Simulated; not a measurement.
# Quasiparticle gap of P (aligned bilayer)

Aim: the quasiparticle gap of P (aligned bilayer), starting from PBE.

Program: an electronic-structure code. Level of theory: PBE, then G0W0 on it, plane waves, PAW. Results are calculated unless marked as measured.

## 1. Set-up

The cell holds 4 atoms: 4 P. Its edges and angles: a = 3.270 Å, b = 3.270 Å, c = 38.800 Å, α = 90.0°, β = 90.0°, γ = 120.0°. Regions: layer 1 (P-hc), 2 atoms (2 P); layer 2 (P-hc), 2 atoms (2 P). Vacuum lies along c.

Structure file:

```cif
data_structure
_symmetry_space_group_name_H-M 'P 1'
_symmetry_Int_Tables_number 1
_cell_length_a 3.2700
_cell_length_b 3.2700
_cell_length_c 38.8000
_cell_angle_alpha 90.000
_cell_angle_beta 90.000
_cell_angle_gamma 120.000
_cell_volume 359.30
loop_
_atom_site_label
_atom_site_type_symbol
_atom_site_fract_x
_atom_site_fract_y
_atom_site_fract_z
_atom_site_occupancy
P1 P 0.33333 0.66667 0.45747 1
P2 P 0.66667 0.33333 0.42552 1
P3 P 0.66667 0.33333 0.57448 1
P4 P 0.33333 0.66667 0.54253 1
```

The start is a generated structure, not a measured one. At the settings of the band run the largest force is still 0.08 eV/Å. The Coulomb interaction is cut off across the vacuum.

## 2. Relaxing the structure

The structure is relaxed first.

This step: DFT, PBE-D3(BJ), plane waves, PAW; PAW set soft_1.

File input.yaml:

```yaml
crystal:
  lattice:
    - [3.27, 0.0, 0.0]
    - [-1.635, 2.8319030704, 0.0]
    - [0.0, 0.0, 38.8]
  atoms:
    - { symbol: P, position: [0.3333333333, 0.6666666667, 0.4574742268] }
    - { symbol: P, position: [0.6666666667, 0.3333333333, 0.4255154639] }
    - { symbol: P, position: [0.6666666667, 0.3333333333, 0.5744845361] }
    - { symbol: P, position: [0.3333333333, 0.6666666667, 0.5425257732] }
  periodic: [true, true, false]
kpoints:
  mp_grid: { grid: [9, 9, 1] }
hamiltonian:
  xc: pbe
  dispersion: d3bj
  pseudopotentials: { kind: paw, paw: { folder: soft_1 } }
scf:
  occupations: { method: fermi_dirac, width: 0.02 }
relax:
  f_tol: 0.01
  max_steps: 100
```

Started as:

```console
dft run input.yaml --threads 32 --pin off --max-ram 82944MiB --backend cuda --events-out ev --progress --plain --runs-dir out --devices 1 --max-vram 78GiB
```

Numbers of over 12 decimals in the logs are rounded to 6 here.

What it wrote:

```text
The last accepted step is kept in <dir> (removed where the run ends without a failure and the disk answers)
GPUs: using 1 of 1 available (devices: 1).
Engine: dft, aarch64-unknown-linux-gnu
Pseudopotentials: kind: paw
Pseudopotential: P, paw, valence charge 5, recommended cutoff 420 eV (normal), soft_1/P.paw
Functional definition: PBE
  parameter kappa = 0.804
  parameter beta = 0.066725
  exchange = pbe_x(kappa = kappa, mu = beta*pi^2/3)
  correlation = pbe_c(beta = beta)
[...]
Crystal: 4 atoms, lattice volume = 359.301 Å³
Basis set: ecut = 420 eV, 7161 PW (Γ), exchange–correlation on 48×48×540 points (8 copies of the dense FFT grid, shifted against one another)
Bands: 14, of which v1, the nominal top of the filled ones, is band 10 counted from 1 (9 counted from 0)
Symmetry: 12 space group operations
Space group: P-6m2 (ITA 187), of the structure as read, at distance tolerance 7.1e-5 Å
k-points: 12 of 81 (time reversal used)
Non-local potential: P, projectors of the file, l = 0: 2, l = 1: 2, l = 2: 1
PAW form: soft (Blöchl's): semilocal exchange-correlation on the pseudo side does not see the compensation charge
PAW one-centre angular grid: P, 110 points (default); XC on 64 Gauss nodes
Initial density: superposition of atomic densities (neutral atoms: chi_scale 0, normalization atom)
Initial wavefunctions: pseudopotential atomic-orbital guess
[...]
Functional: x = pbe(κ = 0.804, μ = 0.219515), c = pbe(β = 0.066725)
SCF iter   1: F=—  HF=-3023.713069 eV  |F-HF|=—  |Δ(HF+E_count)|=         —  Δρ=1.78e-2  dr2=8.75e-1  ethr=3.10e-3  ⟨swp⟩=15.4  Hψ=2019  notcnv=0
preconditioner: auto → Resta (q_TF=auto, 1.686 Å⁻¹)  ε∞=2.0  [insulator: Δε(μ)=0.958 eV  Ē_g=8.880 eV  σ=0.020 eV  W_gap=1.00  n_scr=20 (ndim 8)  ℏωp=8.8 eV  f_vac=0.729  D(μ)=0.00/eV (n_scr^D=0)  ε∞_Penn≈2.0  vacuum switching on, ρ_ref=5.7e-3 e/Å³]
SCF iter   2: F=—  HF=-3023.536665 eV  |F-HF|=—  |Δ(HF+E_count)|=   1.76e-1  Δρ=9.15e-3  dr2=2.26e-1  ethr=3.10e-3  ⟨swp⟩=1.5  Hψ=287  notcnv=0
[...]
SCF iter   8: F=-3023.499967 eV  HF=-3023.499967 eV  |F-HF|=3.17e-7  |Δ(HF+E_count)|=   2.00e-5  Δρ=1.18e-5  dr2=6.44e-7  ethr=1.25e-8  ⟨swp⟩=6.1  Hψ=1145  notcnv=0
SCF 1 converged in 8 iterations: F = -3023.499967 eV  dr2 = 6.44e-7
  greatest PAW one-centre occupation: 0.818 electrons in one spin orbital (limit 2), on the P atom at site 3 (counted from 0), in its partial waves of l = 0
relax step   1: F+E_penalty+E_count = -3023.49996677 eV  Δ(F+E_penalty+E_count) = +0.000e0 eV  max|allowed force component| = 2.880e-1 eV/Å  Δτ_max = 0.0000 Å  (8 SCF iters, dr2 threshold 2.50e-6 eV, accepted)
[...]
relax step   2: F+E_penalty+E_count = -3023.58046554 eV  Δ(F+E_penalty+E_count) = -8.050e-2 eV  max|allowed force component| = 1.270e-1 eV/Å  Δτ_max = 0.1959 Å  (7 SCF iters, dr2 threshold 5.18e-6 eV, accepted)
[...]
relax step   3: F+E_penalty+E_count = -3023.58665316 eV  Δ(F+E_penalty+E_count) = -6.188e-3 eV  max|allowed force component| = 1.217e-1 eV/Å  Δτ_max = 0.0597 Å  (6 SCF iters, dr2 threshold 1.01e-6 eV, accepted)
[...]
relax step   4: F+E_penalty+E_count = -3023.58751532 eV  Δ(F+E_penalty+E_count) = -8.622e-4 eV  max|allowed force component| = 1.626e-1 eV/Å  Δτ_max = 0.0554 Å  (6 SCF iters, dr2 threshold 2.88e-6 eV, accepted)
[...]
relax step   5: F+E_penalty+E_count = -3023.58913832 eV  Δ(F+E_penalty+E_count) = -1.623e-3 eV  max|allowed force component| = 1.380e-3 eV/Å  Δτ_max = 0.0128 Å  (4 SCF iters, dr2 threshold 2.43e-5 eV, accepted)
[...]
relax step   6: F+E_penalty+E_count = -3023.58914025 eV  Δ(F+E_penalty+E_count) = -1.929e-6 eV  max|allowed force component| = 2.280e-3 eV/Å  Δτ_max = 0.0000 Å  (5 SCF iters, accepted)
SCF converged after 5 iterations
Free energy (F): -3023.589140 eV
Harris-Foulkes:  -3023.589140 eV  (|F-HF|=1.95e-9)
Internal energy: -3023.589140 eV  (E = F + TS)
E sigma→0 (E₀):  -3023.589140 eV
Fermi energy:    -5.121923 eV
--- Per-component energies (eV) ---
  E_band       = -227.888261
  E_kinetic    = 271.047658
  E_local      = -26137.621207  (includes V_loc(G=0)·N_el)
  E_nonlocal   = 130.716266
  E_hartree    = 12889.896564
  E_xc         = -289.329744
  E_vxc        = -240.972049  (∫ρ·V_xc dr)
  E_paw        = -2232.663856  (= ΣΔE_a)
  E_vpaw       = -30.855229  (= ΣTr[D̂ρ^β])
  E_aug_tail   = -0.000001  (compensation charges beyond the density's cutoff)
  E_ewald      = 12345.345188
  E_disp       = -0.980009  (pairwise vdW)
  E_smearing   = -0.000000  (= −TS)
  E_closure    = -0.000000  (closes the sum)
  Σ components = -3023.589140   (vs F -3023.589140, Δ=0.00e0)
--- Forces (eV/Å), atoms counted from 1 ---
  atom   1  P      0.00000000     0.00000000    -0.00228041
  atom   2  P      0.00000000    -0.00000000    -0.00009220
  atom   3  P      0.00000000    -0.00000000     0.00009220
  atom   4  P      0.00000000     0.00000000     0.00228041
  max |Σ_I F_I| component: 1.85e-16 eV/Å
--- Relaxed structure (6 steps of the walk, 6 accepted, 0 SCFs on fresh bases) ---
  F+E_penalty+E_count = -3023.58914025 eV   max|allowed force component| = 2.280e-3 eV/Å
  cell:  # Å, volume = 359.3005 Å³
    - [3.270000, 0.0, 0.0]
    - [-1.635000, 2.831903, 0.0]
    - [0.0, 0.0, 38.8]
  atoms:
    - { symbol: P, position: [0.333333, 0.666667, 0.449561] }
    - { symbol: P, position: [0.666667, 0.333333, 0.417552] }
    - { symbol: P, position: [0.666667, 0.333333, 0.582448] }
    - { symbol: P, position: [0.333333, 0.666667, 0.550439] }
```

The job ended after 2.4 s (1 × NVIDIA GB200 (shared by 2 runs) with 32 threads of Arm Neoverse V2, shared host; peak memory 1.1 GiB; 6.5 s of CPU time).

Step by step:

```csv
step,energy less that of the first step (eV),largest force component (eV/Å)
1,0.0000,0.2880
2,-0.0805,0.1270
3,-0.0867,0.1217
4,-0.0875,0.1626
5,-0.0892,0.0014
6,-0.0892,0.0023
```

Forces are held to the 12 operations that the run works with; a distortion that breaks them can't arise in this run.

The atoms that moved most (Å):

```csv
atom,dx,dy,dz,length
P2,0.000,0.000,-0.309,0.309
P3,0.000,0.000,0.309,0.309
P1,0.000,0.000,-0.307,0.307
P4,0.000,0.000,0.307,0.307
```

Final coordinates:

```cif
data_structure
_symmetry_space_group_name_H-M 'P 1'
_symmetry_Int_Tables_number 1
_cell_length_a 3.2700
_cell_length_b 3.2700
_cell_length_c 38.8000
_cell_angle_alpha 90.000
_cell_angle_beta 90.000
_cell_angle_gamma 120.000
_cell_volume 359.30
loop_
_atom_site_label
_atom_site_type_symbol
_atom_site_fract_x
_atom_site_fract_y
_atom_site_fract_z
_atom_site_occupancy
P1 P 0.33333 0.66667 0.44956 1
P2 P 0.66667 0.33333 0.41755 1
P3 P 0.66667 0.33333 0.58245 1
P4 P 0.33333 0.66667 0.55044 1
```

## 3. The PBE band structure

Levels along a band path and on the mesh show where this functional puts the band edges.

This step: DFT, PBE, plane waves, PAW; PAW set soft_1.

The cell differs from the one that the last finished run ended in (c 38.800 → 36.000 Å).

File input.yaml:

```yaml
crystal:
  lattice:
    - [3.27, 0.0, 0.0]
    - [-1.635, 2.8319030704, 0.0]
    - [0.0, 0.0, 36.0]
  atoms:
    - { symbol: P, position: [0.3333333333, 0.6666666667, 0.4456381787] }
    - { symbol: P, position: [0.6666666667, 0.3333333333, 0.4111397923] }
    - { symbol: P, position: [0.6666666667, 0.3333333333, 0.5888602077] }
    - { symbol: P, position: [0.3333333333, 0.6666666667, 0.5543618213] }
  periodic: [true, true, false]
kpoints:
  mp_grid: { grid: [6, 6, 1] }
  band_path:
    path:
      - [0, 0, 0]
      - [0.5, 0, 0]
      - [0.3333333333333, 0.3333333333333, 0]
      - [0, 0, 0]
    npoints: 10
hamiltonian:
  xc: pbe
  pseudopotentials: { kind: paw, paw: { folder: soft_1 } }
scf:
  occupations: { method: fermi_dirac, width: 0.02 }
  n_extra_bands: 5
output:
  eigenvalues: true
  forces: true
  stress: true
```

What it wrote:

```text
[...]
GPUs: using 1 of 1 available (devices: 1).
[...]
device memory: the entry about to start is reckoned to put 6.7 GiB on a device that reports 122.3 GiB free (of which the cap on the GPU budget leaves the run 78.0 GiB)
GPU FFT provider: cuFFT
GPU libraries: cuBLAS 13.8.1, cuFFT 12.4.0, cuSOLVER 12.3.2
GPU matrix products: emulated (plane waves: as basis.precision tells), large ones in fixed point in workspaces of 1.00 GiB
Crystal: 4 atoms, lattice volume = 333.372 Å³
Basis set: ecut = 420 eV, 6625 PW (Γ), exchange–correlation on 48×48×486 points (8 copies of the dense FFT grid, shifted against one another)
Bands: 15, of which v1, the nominal top of the filled ones, is band 10 counted from 1 (9 counted from 0)
Symmetry: 12 space group operations
[...]
k-points: 7 of 36 (time reversal used)
[...]
GPU buffer pool allocated for 139968 grid points (all kernels)
GPU transforms: local potential and band sums: pruned to the plane-wave sphere, on 24×24×243
[...]
SCF iter   1: F=—  HF=-3022.771244 eV  |F-HF|=—  |Δ(HF+E_count)|=         —  Δρ=1.87e-2  dr2=8.81e-1  ethr=3.10e-3  ⟨swp⟩=15.1  Hψ=1274  notcnv=0
[...]
SCF iter   9: F=-3022.561739 eV  HF=-3022.561739 eV  |F-HF|=1.17e-8  |Δ(HF+E_count)|=   1.97e-8  Δρ=1.70e-6  dr2=2.02e-8  ethr=5.00e-10  ⟨swp⟩=15.7  Hψ=730  notcnv=0
SCF 1 converged in 9 iterations: F = -3022.561739 eV  dr2 = 2.02e-8
[...]
NSCF: frozen V_eff on 31 k-points, pencils in batches of 32, up to order 68
SCF converged after 9 iterations
Free energy (F): -3022.561739 eV
[...]
Internal energy: -3022.561739 eV  (E = F + TS)
E sigma→0 (E₀):  -3022.561739 eV
Fermi energy:    -5.120402 eV
[...]
--- Forces (eV/Å), atoms counted from 1 ---
  atom   1  P      0.00000000    -0.00000000    -0.08347138
  atom   2  P      0.00000000     0.00000000    -0.01780774
  atom   3  P      0.00000000     0.00000000     0.01780774
  atom   4  P      0.00000000    -0.00000000     0.08347138
  max |Σ_I F_I| component: 1.11e-16 eV/Å
--- 2D stress c σ (N/m, compression-positive) ---
        1.072347      -0.000000       0.000000
        0.000000       1.072347       0.000000
        0.000000       0.000000       0.000000
  P = ½ c Tr σ = 1.0723 N/m
--- Band table (eV; the first three rows and the last of 7) ---
  k-point 0: bands = [... 6 lower, -6.2759, -6.2654, -6.2654, -6.1070, -2.3564, -2.2842, -2.2575, -2.2575, ... 1 higher]
  k-point 1: bands = [... 6 lower, -7.0693, -7.0574, -6.7750, -5.9161, -3.2748, -3.1873, -1.3069 (-1.3069°), -1.2527, ... 1 higher]
  k-point 2: bands = [... 6 lower, -8.0724, -8.0596, -6.6805, -6.2151, -4.3807, -4.0898, -2.2825, -1.8055, ... 1 higher]
  k-point 6: bands = [... 6 lower, -8.1638, -7.9395, -7.8676, -7.6750, -4.1818, -3.8728, -1.0364, -0.9584, ... 1 higher]
  ° read free of the cell's end (the report's vacuum.weakly_bound_levels)
```

The job ended after 1.9 s (1 × NVIDIA GB200 (shared by 2 runs) with 32 threads; peak memory 1.1 GiB; 5.5 s of CPU time).

The column dr2 measures how far the density is from self-consistency, as an energy; F and HF (Harris–Foulkes) agree once it is small.

Numbers from this step:

* filled bands: 10
* gap: 1.437 eV
* valence top at: k = (0.133, 0.133, 0.000)
* conduction bottom at: k = (0.350, 0.000, 0.000)
* least direct gap: 1.725 eV
* cell height: 36.00 Å
* thickness between outer atoms: 6.398 Å
* ionisation potential (top face): 5.831 eV
* electron affinity (top face): 4.394 eV

Over mesh and path the gap is 1.437 eV, from k = (0.133, 0.133, 0.000) to k = (0.350, 0.000, 0.000). The least direct gap found is 1.725 eV, at k = (0.300, 0.000, 0.000). On the 6×6×1 mesh alone the same run gives 1.481 eV, so that mesh misses an edge of PBE: 1.481 − 1.437 = +0.044 eV.

Electronic bands along the path, in eV, zero at the top of the highest nominally filled band:

```csv
point,band 7,band 8,band 9,band 10,band 11,band 12,band 13,band 14
Γ,-0.44,-0.43,-0.43,-0.28,3.47,3.55,3.57,3.57
halfway,-1.80,-1.78,-0.74,-0.04,1.84,2.02,4.54,4.87
M,-2.62,-2.60,-1.88,-1.55,1.61,1.72,2.83,3.56
halfway,-3.00,-2.75,-1.81,-1.49,2.43,2.83,3.84,4.06
K,-2.33,-2.11,-2.04,-1.84,1.65,1.96,4.79,4.87
halfway,-3.09,-3.07,-0.67,-0.03,2.99,3.37,3.86,4.01
Γ,-0.44,-0.43,-0.43,-0.28,3.47,3.55,3.57,3.57
```

(Part 1 of 2 ends here.)

[Paths, hosts, dates, memory and timing lines, banners, echoed tables and standing remarks are left out of the program output.]

[Logs are printed without paths, hosts, clocks, repeated set-up lines and the standing remarks that a program may print on its own settings, such as how far it seeks lower states.]

[Runs of the session that timed out or met a known fault of the program may be left out.]

[Cells called generated may have been cut or substituted from an entry of the Crystallography Open Database or the Materials Project.]

[Hosts, paths, dates, database ids (printed as entryN), source tags and the programs' standing remarks are cut or masked in the printed files.]
